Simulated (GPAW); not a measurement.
## V2NOS MXene monolayer: dipole along the normal against field, fitted and tested on a withheld row

System: V2NOS MXene monolayer, 1 S, 2 V, 1 N and 1 O in the cell. Cell as run: a = 2.958, b = 2.958, c = 20.852 Å, angles 90.0, 90.0, 120.0°, 5 atoms. From the study “V2NOS MXene monolayer in an electric field”.

Method: GPAW, PAW setups; layer in a repeated cell with vacuum, relaxation of atoms and in-plane cell; induced dipole against applied field (GPAW 26.7.0). Settings shared by all rows: cutoff 500 eV. The relaxation of atoms and cell ran in a fully periodic cell without the dipole layer, so the atoms of this polar layer felt a small spurious field. One magnetic start was tried; another order may lie lower. The layer's cell and atoms come from the relaxation; spin-orbit coupling and temperature are left out.

Computed values, one withheld:

| field (V/Å) | dipole along the normal (e·Å) |
| --- | --- |
| -0.2 | -0.1017 |
| -0.1 | -0.0748 |
| -0.05 | ? |
| 0 | -0.0481 |
| 0.05 | -0.0345 |
| 0.1 | -0.0210 |
| 0.2 | 0.0059 |
| 0.3 | 0.0329 |

Q: Fit the rows given and predict the dipole along the normal at field = -0.05 V/Å.

**Law.** In a weak field the induced dipole is proportional to the field, so the points should lie on a straight line whose intercept is the permanent dipole. In symbols, p = c0 + c1 F, with dipole along the normal in e·Å.

**Fit.** Least squares on 7 rows: the means are 0.05 for F and -0.0344714 for the value; the sums about the means are Sxx = 0.175 and Sxy = 0.04711. So c1 = Sxy/Sxx = 0.2692 and c0 = -0.0344714 − c1 × 0.05 = -0.047931.

| field (V/Å) | computed | fit | computed − fit |
| --- | --- | --- | --- |
| -0.2 | -0.1017 | -0.10177 | 0.00007 |
| -0.1 | -0.0748 | -0.07485 | 0.00005 |
| 0 | -0.0481 | -0.04793 | -0.00017 |
| 0.05 | -0.0345 | -0.03447 | -0.00003 |
| 0.1 | -0.0210 | -0.02101 | 0.00001 |
| 0.2 | 0.0059 | 0.00591 | -0.00001 |
| 0.3 | 0.0329 | 0.03283 | 0.00007 |

The slope, 0.269 e Å²/V, is the response of the cell; times 14.40 eV Å it is a polarisability volume α of 3.88 Å³. Over the cell's area of 7.575 Å², 4πα/A = 6.43 Å, which in a slab model is d (1 − 1/ε).

**Prediction.** At field = -0.05 V/Å the law predicts -0.06139 e·Å. The computed value is -0.0614 e·Å, within one unit of its last digit of the prediction. The row lies between fitted rows, so this is an interpolation. The miss is of the size of the rounding of the printed values.

Measured cost of this study's runs, whether or not they are used above (GPAW, whole script, PBE, spin-polarised, V2SNO, 5 atoms, k-mesh 12×12, cutoff 500 eV): 8 runs, 7.7 to 26 min each, on 1 thread of Intel Xeon Platinum 8375C at 2.90GHz (Ice Lake), shared host.

[Hosts, paths, dates, database ids (printed as entryN), source tags and the programs' standing remarks are cut or masked in the printed files.]
